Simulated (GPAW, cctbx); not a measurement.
# By hand: from a DFT structure factor to an extinction distance in RbCaH3

RbCaH3, Pm-3m (no. 221), a = 4.5356 Å, b = 4.5356 Å, c = 4.5356 Å, α = 90.00°, β = 90.00°, γ = 90.00°.

| atom | mult. | x | y | z |
| --- | --- | --- | --- | --- |
| Rb1 | 1 | 0 | 0 | 0 |
| Ca1 | 1 | 1/2 | 1/2 | 1/2 |
| H1 | 3 | 0 | 1/2 | 1/2 |

The structure was built from the perovskite structure type, with a starting volume within about 10 % of a database entry's, and then relaxed; it need not be the stable form.

A DFT run (GPAW, PBE, 550 eV, 5×5×5 k-points, Fermi–Dirac width 0.1 eV) gives the static X-ray structure factor of 111 as 17.337 e for the conventional cell; superposed free atoms give 16.626 e. **Problem.** Find the Fourier component V of the crystal potential and the two-beam extinction distance at 200 kV in both cases.

### 1. Geometry

The cell volume is Ω = 93.31 Å³ and d(111) = 2.6186 Å, so g = 1/d = 0.3819 Å⁻¹.

### 2. The nuclei

Electrons feel nuclei as well as electrons, so the nuclear charges are summed with the same phases.

Phase sums Σ exp(2πi h·x), turned so that the total is real and positive: Rb +1.000, Ca -1.000, H +3.000. Then F_Z = 37 × (+1.000) + 20 × (-1.000) + 1 × (+3.000) = 20.00 e. The electron term has the same sign for this reflection.

### 3. Mott–Bethe

Poisson's equation, term by term, gives V = (e/4πε₀)(F_Z − F)/(πΩg²), with e/4πε₀ = 14.3996 V Å.

The prefactor is 14.3996 × 2.6186²/(π × 93.31) = 0.33684 V per electron. Free atoms: (20.00 − 16.626) × 0.33684 = 1.137 V. Crystal: (20.00 − 17.337) × 0.33684 = 0.897 V. F changes by +4.28 % and V by -21.1 %: the same 0.71 e is measured against F_Z − F = 3.4 e in place of F = 16.6 e.

### 4. Extinction distance

In the two-beam case ξ = 1/(λU) with U = 2γm₀eV/h², that is ξ = 150.41 V Å²/(γλV).

At 200 kV, λ = 0.02508 Å and γ = 1.3914. Free atoms: ξ = 3793 Å. Crystal: ξ = 4805 Å. The thickness fringes go as sin²(πt/ξ), so the two patterns slip by a quarter of a period when t|1/ξ₁ − 1/ξ₀| = 1/4, at t ≈ 450 nm. Thermal motion, absorption and many-beam coupling, left out here, change a real pattern.

### 5. Answer

V(111) is 0.90 V against 1.14 V, and ξ is 4805 against 3793 Å. Limits: static atoms, two beams.

Wall times of the underlying runs (RbCaH3):

| program | run | level | atoms | k-mesh | cutoff | hardware | wall time |
| --- | --- | --- | --- | --- | --- | --- | --- |
| GPAW | relaxation | PBE | 5 | 4×4×4 | 670 eV | 4 MPI ranks of Arm Neoverse V1, overloaded host | 50 s |
| GPAW | SCF and density | PBE | 5 | 5×5×5 | 550 eV | 4 MPI ranks of Arm Neoverse V1, overloaded host | 13 s |
| cctbx | structure factors | – | – | – | – | 1 thread of Arm Neoverse V1, shared host | 0.39 s |

Each time is that of one step. Some steps read the files of earlier runs, which need not all be listed here.
